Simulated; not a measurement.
# Simulated STM of Ag(111)-(2x1)-In surface alloy, part 3 of 3

Wanted: filled- and empty-state images of Ag(111)-(2x1)-In surface alloy.

Plane-wave DFT, PBE-D3(BJ), built-in PAW (the session's first sound run).

So far, work function, upper face (eV): step 2 (relaxing the slab) 4.18.

**3. Band densities for the images (continued)**

Level of this step: plane-wave DFT, PBE-D3(BJ), built-in PAW; Tersoff-Hamann images.

Band density in the ca plane at fractional y = 0.000, with atoms of Ag and In within 0.2 Å of it.

Ten steps, logarithmic in the rise over the least value, from '0' (0.00 Å⁻³) to '9' (0.13 Å⁻³), each cell a mean:
```
66886444555444455444589765432100000000000000
55664444555544555444566655432100000000000000
55555445555555555544555555432100000000000000
55555445555555555555556665432100000000000000
55554445555554555555566666532100000000000000
55664445555544555555555566543100000000000000
66886444555444455555546656643110000000000000
67986444555444455555456656643110000000000000
66775444555544555555545556543110000000000000
55554445555555555555555666542100000000000000
55555445555555555555556665432100000000000000
55555445555555555554555555432100000000000000
55554445555554555544455555432100000000000000
56775444555544455444578765432100000000000000
67996444555444455443689765432100000000000000
```
Columns run along c (16.0 Å, from fractional 0.32 to 0.97 of the cell), rows up along a (5.8 Å). Atoms in or near the plane, at fractional coordinates: Ag at (0.35, 0.00), Ag at (0.35, 0.50), Ag at (0.64, 0.00), In at (0.65, 0.50).

By hand: a state at energy E under a flat barrier decays with κ = 0.512 √(barrier in eV) Å⁻¹. For the window at +0.1 V the mean barrier is 4.19 − (+0.05) = 4.14 eV, so κ = 1.04 Å⁻¹ for states at the zone centre; the fit gives 1.07 Å⁻¹. It is larger, as for states with momentum along the surface, which decay faster.

Over the biases and setpoints the corrugation runs from 0.12 to 0.46 Å.

**4. The same run with other settings**

A run with a changed input: it repeats the earlier run that gave the images with kpoints.mp_grid.grid from [12, 24, 1] to [3, 6, 1]; its output block differs too.

The input, input.yaml:

```yaml
crystal:
  lattice:
    - [5.7841334701, 0.0, 0.0]
    - [1.4460333675, 2.504603262, 0.0]
    - [0.0, 0.0, 24.384087803]
  atoms:
    - { symbol: Ag, position: [0.0, 0.0, 0.3485879836] }
    - { symbol: Ag, position: [0.5, 0.0, 0.3485879836] }
    - { symbol: Ag, position: [0.16666667, 0.33333333, 0.4454282928] }
    - { symbol: Ag, position: [0.66666667, 0.33333333, 0.4454282928] }
    - { symbol: Ag, position: [0.3332728901, 0.6680811013, 0.5417011357] }
    - { symbol: Ag, position: [0.8312188916, 0.6692221047, 0.5419839136] }
    - { symbol: Ag, position: [0.003629383, -0.0084248234, 0.6410731587] }
    - { symbol: In, position: [0.5039945192, -0.0087066895, 0.6495226627] }
kpoints:
  mp_grid: { grid: [3, 6, 1] }
hamiltonian:
  xc: pbe
  dispersion: d3bj
scf:
  occupations: { method: fermi_dirac, width: 0.05 }
  convergence: { dr2_threshold: 1.0e-09 }
  n_extra_bands: 18
efield:
  axis: 3
  dipole_correction: true
  ramp_position: 0.97
  ramp_width: 0.06
output:
  band_densities: [{ e_range: [-0.5, 0] }, { e_range: [0, 0.5] }]
  write_potential: true
  write_density: true
  volumetric_format: npy
```

On the command line:

```bash
$ dft run input.yaml --threads 4 --pin off --max-ram 6144MiB --backend cpu --events-out ev --progress --plain --runs-dir out
```

Numbers of over 12 decimals in the logs are rounded to 6 here.

Output:

```text
[...]
Crystal: 8 atoms, lattice volume = 353.251 Å³
Basis set: ecut = 420 eV, 6893 PW (Γ)
Bands: 91, of which v1, the nominal top of the filled ones, is band 73 counted from 1 (72 counted from 0)
Symmetry: 1 space group operations
[...]
k-points: 10 of 18 (time reversal used)
[...]
SCF iter   1: F=—  HF=-58734.196595 eV  |F-HF|=—  |Δ(HF+E_count)|=         —  Δρ=1.91e-3  dr2=1.50e-1  ethr=1.77e-3  p=0.027 e·Å  D=1.40e-2 V/Å  ΔV_dip=-0.34 eV  dr2_dipole=7.37e-2  V_vac-E_F(+/−)=4.13/4.47 eV  ⟨swp⟩=7.3  Hψ=3813  notcnv=0  defer=64
[...]
SCF iter  12: F=-58734.193630 eV  HF=-58734.193630 eV  |F-HF|=1.16e-10  |Δ(HF+E_count)|=  6.11e-10  Δρ=3.49e-7  dr2=7.56e-10  ethr=1.00e-12  p=0.021 e·Å  D=1.07e-2 V/Å  ΔV_dip=-0.26 eV  dr2_dipole=1.15e-10  V_vac-E_F(+/−)=4.19/4.45 eV  ⟨swp⟩=15.4  Hψ=3796  notcnv=0
SCF 1 converged in 12 iterations: F = -58734.193630 eV  dr2 = 7.56e-10
[...]
SCF converged after 12 iterations
Free energy (F): -58734.193630 eV
[...]
Internal energy: -58734.151648 eV  (E = F + TS)
E sigma→0 (E₀):  -58734.172639 eV
Entropy (-TS):   -0.041982 eV (-5.248 meV/atom)
Fermi energy:    4.090582 eV
Dipole field:    D = 0.010664 V/Å  (p = 0.020817 e·Å, saw-weighted, corrected)
Work function:   Φ+ = 4.1917 eV   Φ− = 4.4517 eV
[...]
--- Band table (eV; the first three rows and the last of 10) ---
  k-point 0: bands = [... 69 lower, 1.2631, 1.3815, 2.0456, 3.2008, 3.8489, 4.1591, 4.8493, 5.5894, ... 14 higher]
  k-point 1: bands = [... 69 lower, 1.2166, 1.3762, 2.7524, 3.1736, 4.0557, 5.0674, 5.3788, 7.1790, ... 14 higher]
  k-point 2: bands = [... 69 lower, 1.3652, 2.5851, 3.1858, 4.0477, 5.0586, 5.4807, 6.6083, 7.1283, ... 14 higher]
  k-point 9: bands = [... 69 lower, 1.0372, 1.2418, 1.3948, 2.4026, 2.8232, 4.4731, 4.9638, 6.5979, ... 14 higher]
--- Band densities, each state counted as filled ---
  window                                       electrons  max residual (eV)  cut levels
  e_range: [-0.5, 0]                            1.555556             3.5e-6           0
  e_range: [0, 0.5]                             0.666667             1.1e-4           0
```

It took 21 s on 4 threads of Arm Neoverse N1, shared host; peak memory 1.1 GiB; 82 s of CPU time.

```
                                    quantity  this run  earlier run  difference
              work function, upper face (eV)     4.192        4.193     -0.0011
              work function, lower face (eV)     4.452        4.443      0.0090
               dipole along the normal (e·Å)   0.02082      0.02001      8.1e-4
              decay constant at -0.5 V (Å⁻¹)     1.091        1.157      -0.066
corrugation at -0.5 V, setpoint from 3 Å (Å)    0.1893       0.3051       -0.12
              decay constant at +0.5 V (Å⁻¹)     1.147        1.079       0.068
corrugation at +0.5 V, setpoint from 3 Å (Å)     1.168       0.2798        0.89
```

What moves beyond 0.01 in its unit (for the dipole 0.5 % and 5e-5 e·Å, for corrugations under 0.1 Å a tenth of their size): corrugation at +0.5 V, setpoint from 3 Å (+0.888 Å), corrugation at -0.5 V, setpoint from 3 Å (-0.116 Å), dipole along the normal (+0.000807 e·Å), decay constant at +0.5 V (+0.0681 Å⁻¹) and decay constant at -0.5 V (-0.0661 Å⁻¹).

The change shows in the results, which are not taken further.

**5. Summary of results**

- work function: 4.19 eV
- filled states, sample bias -0.1 V, setpoint the mean density at 3 Å: corrugation 0.42 Å, highest over In
- filled states, sample bias -0.1 V, setpoint the mean density at 4.5 Å: corrugation 0.25 Å, highest over In
- filled states, sample bias -0.5 V, setpoint the mean density at 3 Å: corrugation 0.31 Å, highest over In
- filled states, sample bias -0.5 V, setpoint the mean density at 4.5 Å: corrugation 0.16 Å, highest over In
- filled states, sample bias -1 V, setpoint the mean density at 3 Å: corrugation 0.24 Å, highest over In
- filled states, sample bias -1 V, setpoint the mean density at 4.5 Å: corrugation 0.12 Å, highest over In
- empty states, sample bias +0.1 V, setpoint the mean density at 3 Å: corrugation 0.46 Å, highest over In
- empty states, sample bias +0.1 V, setpoint the mean density at 4.5 Å: corrugation 0.26 Å, highest over In
- empty states, sample bias +0.5 V, setpoint the mean density at 3 Å: corrugation 0.28 Å, highest over In
- empty states, sample bias +0.5 V, setpoint the mean density at 4.5 Å: corrugation 0.12 Å, highest over In
- empty states, sample bias +1 V, setpoint the mean density at 3 Å: corrugation 0.31 Å, highest over In
- empty states, sample bias +1 V, setpoint the mean density at 4.5 Å: corrugation 0.16 Å, highest over In

The bright spots lie over In in the filled states and over In in the empty states, with corrugations from 0.12 to 0.46 Å. Between 3 and 5 Å the density falls as exp(−2κz) with κ from 1.05 to 1.21 Å⁻¹, so the current drops by a factor of 8.2 to 11 per ångström. Windows of 0.1 eV or less hold few states of the mesh, so their images are sensitive to sampling. The Tersoff-Hamann model takes an s-wave tip and leaves out forces between tip and sample. The in-plane cell was held at the value typed in, not relaxed. Spin-orbit coupling is left out, which matters for the bands of elements this heavy.

[Logs are printed without paths, hosts, clocks, repeated set-up lines and the standing remarks that a program may print on its own settings, such as how far it seeks lower states.]

[Hosts, paths, dates, database ids (printed as entryN), source tags and the programs' standing remarks are cut or masked in the printed files.]
